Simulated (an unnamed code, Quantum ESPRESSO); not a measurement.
# Charging Hf(0001), 4 layers, one monolayer of H on top sites, part 2 of 6

Wanted: the capacitance of Hf(0001), 4 layers, one monolayer of H on top sites by the effective screening medium.

Quantum ESPRESSO 7.5; plane-wave DFT, PBE, GBRV ultrasoft pseudopotentials; geometry by the unnamed code with PAW datasets.

So far. Step 2 (Geometry from the unnamed code): The relaxation lowers the energy by 26 meV an atom. Held were the atoms numbered 1 and 2; the forces quoted are those on the free ones.

**3. SCF with pw.x: charge -0.0266 e**

ESM with bc3 puts vacuum below and a metal electrode at the cell's upper end, z = c/2, which holds the counter charge and sets the zero of potential. tot_charge counts missing electrons, so a negative value adds electrons. The energies and forces that the log prints for charged cells are not used here.

Level of this step: plane-wave DFT, PBE, GBRV ultrasoft pseudopotentials (Quantum ESPRESSO 7.5).

q0.in reads:

```
&control
  prefix = 'q0'
  outdir = './out'
  pseudo_dir = './pseudo'
  calculation = 'scf'
  tprnfor = .true.
/
&system
  ibrav = 0
  nat = 5
  ntyp = 2
  ecutwfc = 40
  ecutrho = 200
  occupations = 'smearing'
  smearing = 'mv'
  degauss = 0.02
  assume_isolated = 'esm'
  esm_bc = 'bc3'
  tot_charge = -0.0266
/
&electrons
  conv_thr = 1e-08
  mixing_beta = 0.4
  electron_maxstep = 120
  mixing_mode = 'local-TF'
/
ATOMIC_SPECIES
  Hf  178.4900  hf_pbe_v1.uspp.F.UPF
  H   1.0080  h_pbe_v1.4.uspp.F.UPF
CELL_PARAMETERS angstrom
  3.19999999999411 0.00000000000000 0.00000000000000
  1.59999999999705 2.77128129210510 0.00000000000000
  0.00000000000000 0.00000000000000 25.59360000000000
ATOMIC_POSITIONS crystal
  Hf  0.666666666667 0.666666666667 -0.070281200908
  Hf  0.000000000000 0.000000000000 0.028618524092
  Hf  0.666666666667 0.666666666667 0.128087271376
  Hf  0.000000000000 0.000000000000 0.229405750978
  H   0.000000000000 0.000000000000 0.302370473226
K_POINTS automatic
  12 12 1 0 0 0
```

The run is started by

```
$ OMP_NUM_THREADS=1 mpirun -n 4 pw.x -nk 4 -in q0.in > q0.out
```

Log:

```text
Program PWSCF v.7.5 starts
[citation notice left out]

     Parallel version (MPI & OpenMP), running on       4 processor cores
     Number of MPI processes:                 4
     Threads/MPI process:                     1

     MPI processes distributed on     1 nodes
[...]
Current dimensions of program PWSCF are:
     Max number of different atomic species (ntypx) = 10
     Max number of k-points (npk) =  40000
     Max angular momentum in pseudopotentials (lmaxx) =  4
     Message from routine setup:
     using ibrav=0 with symmetry is DISCOURAGED, use correct ibrav instead

     K-points division:     npool     =       4
     Subspace diagonalization in iterative solution of the eigenvalue problem:
     a serial algorithm will be used

     G-vector sticks info
     --------------------
     sticks:   dense  smooth     PW     G-vecs:    dense   smooth      PW
     Sum         499     409    121                73183    52239    9265

     Using Slab Decomposition

     bravais-lattice index     =            0
     lattice parameter (alat)  =       6.0471  a.u.
     unit-cell volume          =    1531.6466 (a.u.)^3
     number of atoms/cell      =            5
     number of atomic types    =            2
     number of electrons       =        49.03
     number of Kohn-Sham states=           29
     kinetic-energy cutoff     =      40.0000  Ry
     charge density cutoff     =     200.0000  Ry
     scf convergence threshold =      1.0E-08
     mixing beta               =       0.4000
     number of iterations used =            8  local-TF  mixing
     Exchange-correlation=  SLA  PW   PBX  PBC
                           (   1   4   3   4   0   0   0)

     Effective Screening Medium Method
     =================================
     Boundary Conditions: Vacuum-Slab-Metal
     total charge in unit cell        =  -0.0266
     grid points for fit at edges     =        4

     celldm(1)=   6.047124  celldm(2)=   0.000000  celldm(3)=   0.000000
     celldm(4)=   0.000000  celldm(5)=   0.000000  celldm(6)=   0.000000

     crystal axes: (cart. coord. in units of alat)
               a(1) = (   1.000000   0.000000   0.000000 )
               a(2) = (   0.500000   0.866025   0.000000 )
               a(3) = (   0.000000   0.000000   7.998000 )

     reciprocal axes: (cart. coord. in units 2 pi/alat)
               b(1) = (  1.000000 -0.577350  0.000000 )
               b(2) = (  0.000000  1.154701  0.000000 )
               b(3) = (  0.000000  0.000000  0.125031 )

     PseudoPot. # 1 for Hf read from file:
     ./pseudo/hf_pbe_v1.uspp.F.UPF
     Pseudo is Ultrasoft + core correction, Zval = 12.0
     Generated by new atomic code, or converted to UPF format
     Using radial grid of  921 points,  8 beta functions with:
                l(1) =   0
                l(2) =   0
                l(3) =   0
                l(4) =   1
                l(5) =   1
                l(6) =   2
                l(7) =   2
                l(8) =   3
     Q(r) pseudized with  6 coefficients,  rinner =    1.200   1.200   1.200
                                                       1.200   1.200   1.200
                                                       1.200

     PseudoPot. # 2 for H  read from file:
     ./pseudo/h_pbe_v1.4.uspp.F.UPF
     Pseudo is Ultrasoft, Zval =  1.0
     Generated by new atomic code, or converted to UPF format
     Using radial grid of  615 points,  2 beta functions with:
                l(1) =   0
                l(2) =   0
     Q(r) pseudized with  8 coefficients,  rinner =    0.700

     atomic species   valence    mass     pseudopotential
     Hf               12.00   178.49000     Hf( 1.00)
     H                 1.00     1.00800     H ( 1.00)

      6 Sym. Ops. (no inversion) found

   Cartesian axes

     site n.     atom                  positions (alat units)
         1        Hf     tau(   1) = (   1.0000000   0.5773503  -0.5621090  )
         2        Hf     tau(   2) = (   0.0000000   0.0000000   0.2288910  )
         3        Hf     tau(   3) = (   1.0000000   0.5773503   1.0244420  )
         4        Hf     tau(   4) = (   0.0000000   0.0000000   1.8347872  )
         5        H      tau(   5) = (   0.0000000   0.0000000   2.4183590  )

     number of k points=    19  Marzari-Vanderbilt smearing, width (Ry)=  0.0200
                       cart. coord. in units 2pi/alat
        k(    1) = (   0.0000000   0.0000000   0.0000000), wk =   0.0138889
        k(    2) = (   0.0000000   0.0962250   0.0000000), wk =   0.0833333
        k(    3) = (   0.0000000   0.1924501   0.0000000), wk =   0.0833333
        k(    4) = (   0.0000000   0.2886751   0.0000000), wk =   0.0833333
        k(    5) = (   0.0000000   0.3849002   0.0000000), wk =   0.0833333
        k(    6) = (   0.0000000   0.4811252   0.0000000), wk =   0.0833333
        k(    7) = (   0.0000000  -0.5773503   0.0000000), wk =   0.0416667
        k(    8) = (   0.0833333   0.1443376   0.0000000), wk =   0.0833333
        k(    9) = (   0.0833333   0.2405626   0.0000000), wk =   0.1666667
        k(   10) = (   0.0833333   0.3367877   0.0000000), wk =   0.1666667
[...]
k(   19) = (   0.3333333  -0.5773503   0.0000000), wk =   0.0277778

     Dense  grid:    73183 G-vectors     FFT dimensions: (  27,  27, 225)

     Smooth grid:    52239 G-vectors     FFT dimensions: (  25,  25, 200)

     Check: negative core charge=   -0.000018

     Initial potential from superposition of free atoms

     starting charge      41.0000, renormalised to      49.0266

     negative rho (up, down):  5.082E-01 0.000E+00
     Starting wfcs are   53 randomized atomic wfcs

     Self-consistent Calculation

     iteration #  1     ecut=    40.00 Ry     beta= 0.40
     Davidson diagonalization with overlap
     ethr =  1.00E-02,  avg # of iterations =  3.7

     negative rho (up, down):  4.963E-01 0.000E+00

     total energy              =    -639.86178280 Ry
     estimated scf accuracy    <     137.15445039 Ry

     iteration #  2     ecut=    40.00 Ry     beta= 0.40
[...]
negative rho (up, down):  5.077E-01 0.000E+00

[...]
total energy              =    -635.61451027 Ry
     estimated scf accuracy    <      45.77551112 Ry

     iteration #  3     ecut=    40.00 Ry     beta= 0.40
[...]
negative rho (up, down):  5.965E-01 0.000E+00

[...]
total energy              =    -639.34131584 Ry
     estimated scf accuracy    <     103.78801528 Ry

     iteration #  8     ecut=    40.00 Ry     beta= 0.40
[...]
negative rho (up, down):  5.573E-01 0.000E+00

[...]
total energy              =    -637.62135113 Ry
     estimated scf accuracy    <      97.81921099 Ry

     iteration #  9     ecut=    40.00 Ry     beta= 0.40
[...]
negative rho (up, down):  5.634E-01 0.000E+00

[...]
total energy              =    -638.08180826 Ry
     estimated scf accuracy    <      57.27627495 Ry

     iteration # 10     ecut=    40.00 Ry     beta= 0.40
[...]
negative rho (up, down):  5.602E-01 0.000E+00

[...]
total energy              =    -637.97217834 Ry
     estimated scf accuracy    <      63.37827608 Ry

     iteration # 11     ecut=    40.00 Ry     beta= 0.40
[...]
negative rho (up, down):  5.344E-01 0.000E+00

[...]
total energy              =    -636.61642279 Ry
     estimated scf accuracy    <      60.09465360 Ry

     iteration # 12     ecut=    40.00 Ry     beta= 0.40
[...]
negative rho (up, down):  5.345E-01 0.000E+00

[...]
total energy              =    -636.99228854 Ry
     estimated scf accuracy    <      24.80886856 Ry

[... 46 further iterations ...]
     iteration # 59     ecut=    40.00 Ry     beta= 0.40
[...]
negative rho (up, down):  4.422E-01 0.000E+00

[...]
total energy              =    -636.85148116 Ry
     estimated scf accuracy    <       0.00001772 Ry

     iteration # 60     ecut=    40.00 Ry     beta= 0.40
[...]
negative rho (up, down):  4.422E-01 0.000E+00

[...]
total energy              =    -636.85084801 Ry
     estimated scf accuracy    <       0.00000411 Ry

     iteration # 61     ecut=    40.00 Ry     beta= 0.40
[...]
negative rho (up, down):  4.423E-01 0.000E+00

[...]
total energy              =    -636.85017250 Ry
     estimated scf accuracy    <       0.00000432 Ry

     iteration # 62     ecut=    40.00 Ry     beta= 0.40
[...]
negative rho (up, down):  4.422E-01 0.000E+00

[...]
total energy              =    -636.85096703 Ry
     estimated scf accuracy    <       0.00000124 Ry

     iteration # 63     ecut=    40.00 Ry     beta= 0.40
[...]
c_bands:  1 eigenvalues not converged
[...]
negative rho (up, down):  4.421E-01 0.000E+00

[...]
total energy              =    -636.85124406 Ry
     estimated scf accuracy    <       0.00000023 Ry

     iteration # 64     ecut=    40.00 Ry     beta= 0.40
[...]
c_bands:  1 eigenvalues not converged
     c_bands:  1 eigenvalues not converged
[...]
negative rho (up, down):  4.421E-01 0.000E+00

[...]
total energy              =    -636.85117753 Ry
     estimated scf accuracy    <       0.00000015 Ry

     iteration # 65     ecut=    40.00 Ry     beta= 0.40
[...]
c_bands:  2 eigenvalues not converged
[...]
negative rho (up, down):  4.421E-01 0.000E+00

[...]
total energy              =    -636.85117897 Ry
     estimated scf accuracy    <       0.00000011 Ry

     iteration # 66     ecut=    40.00 Ry     beta= 0.40
[...]
negative rho (up, down):  4.421E-01 0.000E+00

[...]
total energy              =    -636.85127568 Ry
     estimated scf accuracy    <       0.00000027 Ry

     iteration # 67     ecut=    40.00 Ry     beta= 0.40
[...]
negative rho (up, down):  4.421E-01 0.000E+00

[...]
total energy              =    -636.85137910 Ry
     estimated scf accuracy    <       0.00000016 Ry

     iteration # 68     ecut=    40.00 Ry     beta= 0.40
[...]
negative rho (up, down):  4.421E-01 0.000E+00

[...]
End of self-consistent calculation

          k = 0.0000 0.0000 0.0000 (  6469 PWs)   bands (ev):

   -66.0324 -65.8409 -65.6940 -65.5509 -34.8630 -34.6732 -34.3570 -34.3461
   -34.3461 -34.2535 -34.2535 -34.0551 -34.0469 -34.0469 -33.9245 -33.9245
   -10.7511  -9.8329  -8.6229  -7.6904  -6.6524  -3.9101  -3.4591  -3.4081
    -2.6930  -2.6426  -2.6321  -2.6031  -2.4123

          k = 0.0000 0.0962 0.0000 (  6491 PWs)   bands (ev):

   -66.0301 -65.8384 -65.6916 -65.5487 -34.8532 -34.6652 -34.3934 -34.3552
   -34.3548 -34.2879 -34.2629 -34.0946 -34.0563 -34.0432 -33.9596 -33.9323
   -10.5490  -9.6409  -8.4298  -7.4831  -6.5625  -3.9738  -3.6291  -3.5240
    -3.0217  -2.8639  -2.6532  -2.4907  -2.3919

          k = 0.0000 0.1925 0.0000 (  6511 PWs)   bands (ev):

   -66.0236 -65.8318 -65.6851 -65.5427 -34.8274 -34.6453 -34.4962 -34.4106
   -34.3799 -34.3470 -34.2882 -34.1835 -34.0819 -34.0589 -34.0395 -33.9535
    -9.9757  -9.1071  -7.9082  -6.9265  -6.3020  -4.2944  -4.0942  -3.6627
    -3.5758  -3.3493  -2.8935  -2.5475  -2.2397

          k = 0.0000 0.2887 0.0000 (  6521 PWs)   bands (ev):

   -66.0148 -65.8226 -65.6762 -65.5344 -34.7962 -34.6528 -34.6145 -34.5209
   -34.4134 -34.4080 -34.3226 -34.2760 -34.1555 -34.1164 -34.0594 -33.9824
    -9.1337  -8.3664  -7.2597  -6.2975  -5.9306  -4.7662  -4.5205  -4.1245
    -3.9017  -3.6608  -3.0247  -2.8542  -2.3411

          k = 0.0000 0.3849 0.0000 (  6544 PWs)   bands (ev):

   -66.0060 -65.8135 -65.6672 -65.5261 -34.7920 -34.7551 -34.7045 -34.5678
   -34.4852 -34.4467 -34.3566 -34.3460 -34.2160 -34.1505 -34.0792 -34.0113
    -8.2079  -7.6566  -6.8166  -6.0765  -5.7165  -5.1547  -4.8007  -4.3815
    -3.8477  -3.4802  -3.0603  -2.8607  -2.6281

          k = 0.0000 0.4811 0.0000 (  6560 PWs)   bands (ev):

   -65.9996 -65.8068 -65.6607 -65.5200 -34.8757 -34.7951 -34.7614 -34.6261
   -34.5024 -34.4708 -34.3813 -34.3787 -34.2396 -34.1751 -34.0978 -34.0324
    -7.4722  -7.2227  -6.6938  -6.2676  -5.5995  -5.4062  -4.9267  -4.5440
    -3.6270  -3.1798  -2.7747  -2.5886  -2.4920

[...]
the Fermi energy is    -3.8200 ev

!    total energy              =    -636.85132512 Ry
     estimated scf accuracy    <          5.3E-09 Ry
     smearing contrib. (-TS)   =      -0.00228102 Ry
     internal energy E=F+TS    =    -636.84904409 Ry

     The total energy is F=E-TS. E is the sum of the following terms:
     one-electron contribution =  -32281.65577416 Ry
     hartree contribution      =   16125.28635582 Ry
     xc contribution           =    -303.34371575 Ry
     ewald contribution        =   15822.86408999 Ry

     convergence has been achieved in  68 iterations

     negative rho (up, down):  4.421E-01 0.000E+00

     Forces acting on atoms (cartesian axes, Ry/au):

     atom    1 type  1   force =     0.00000000    0.00000000    0.02048083
     atom    2 type  1   force =    -0.00000000   -0.00000000   -0.02115375
     atom    3 type  1   force =    -0.00000000   -0.00000000    0.00091867
     atom    4 type  1   force =     0.00000000    0.00000000   -0.00206242
     atom    5 type  2   force =    -0.00000000   -0.00000000    0.00237341

     Total force =     0.029626     Total SCF correction =     0.000343

[...]
=------------------------------------------------------------------------------=
   JOB DONE.
=------------------------------------------------------------------------------=
[...]
```

This step gave:

| Property | Result |
| --- | --- |
| Fermi energy | -3.82 eV |
| vacuum line at the lower end of the cell, over the Fermi level | 4.404 eV |
| slope of the potential above | -0.5423 eV/Å |
| vacuum line at the upper end of the cell, over the Fermi level | 3.820 eV |

Electrostatic potential energy of an electron; zero at the Fermi level. The potential energy, planar mean by z:

z (Å), potential energy, planar mean (eV) and a bar from the least value:
```
    -12.5       4.40 ###########################
    -12.0       4.40 ###########################
    -11.5       4.40 ###########################
    -11.0       4.40 ###########################
    -10.5       4.40 ###########################
    -10.0       4.40 ###########################
     -9.5       4.40 ###########################
     -9.0       4.40 ###########################
     -8.5       4.40 ###########################
     -8.0       4.40 ###########################
     -7.5       4.40 ###########################
     -7.0       4.40 ###########################
     -6.5       4.40 ###########################
     -6.0       4.40 ###########################
     -5.5       4.38 ###########################
     -5.0       4.33 ###########################
     -4.5       4.20 ###########################
     -4.0       3.84 ##########################
     -3.5       2.81 #######################
     -3.0       0.11 #################
     -2.5      -5.55 #####
     -2.0      -7.66 
     -1.5      -7.47 
     -1.0      -3.93 ########
     -0.5      -0.49 ################
      0.0      -4.56 #######
      0.5      -7.29 #
      1.0      -7.40 #
      1.5      -4.34 #######
      2.0      -0.58 ################
      2.5      -4.21 ########
      3.0      -7.32 #
      3.5      -7.35 #
      4.0      -4.94 ######
      4.5      -0.57 ################
      5.0      -3.17 ##########
      5.5      -7.38 #
      6.0      -7.63 
      6.5      -6.51 ###
      7.0       0.12 #################
      7.5       2.70 #######################
      8.0       3.97 ##########################
      8.5       5.58 ##############################
      9.0       5.75 ##############################
      9.5       5.58 ##############################
     10.0       5.33 #############################
     10.5       5.06 ############################
     11.0       4.79 ############################
     11.5       4.52 ###########################
     12.0       4.25 ###########################
     12.5       3.98 ##########################
```

By routine:

```tsv
routine	calls
PWSCF	1
electrons	1
c_bands	68
cegterg	341
h_psi	1868
vloc_psi	1868
fftw	57980
sum_band	68
mix_rho	68
newd	69
calbec	2228
ffts	8174
h_psi:calbec	1868
add_vuspsi	1868
```

The run needed 68 iterations to bring the estimated error under 1e-08 Ry.

Inside the slab this potential holds the local part of the pseudopotentials, which can be repulsive at the nuclei; only its value in the vacuum has a meaning of its own.

Gauss's law asks for a slope of 180.95 q/A = -0.543 eV/Å in the gap; the run gives -0.542.

(Continued in part 3 of 6.)

[Logs are printed without paths, hosts, clocks, repeated set-up lines and the standing remarks that a program may print on its own settings, such as how far it seeks lower states.]

[Hosts, paths, dates, database ids (printed as entryN), source tags and the programs' standing remarks are cut or masked in the printed files.]

[Maps of the electrostatic potential energy from the unnamed code leave out the sawtooth potential of an applied field or a dipole correction, so their vacuum need not be flat; planar profiles and work functions include it.]
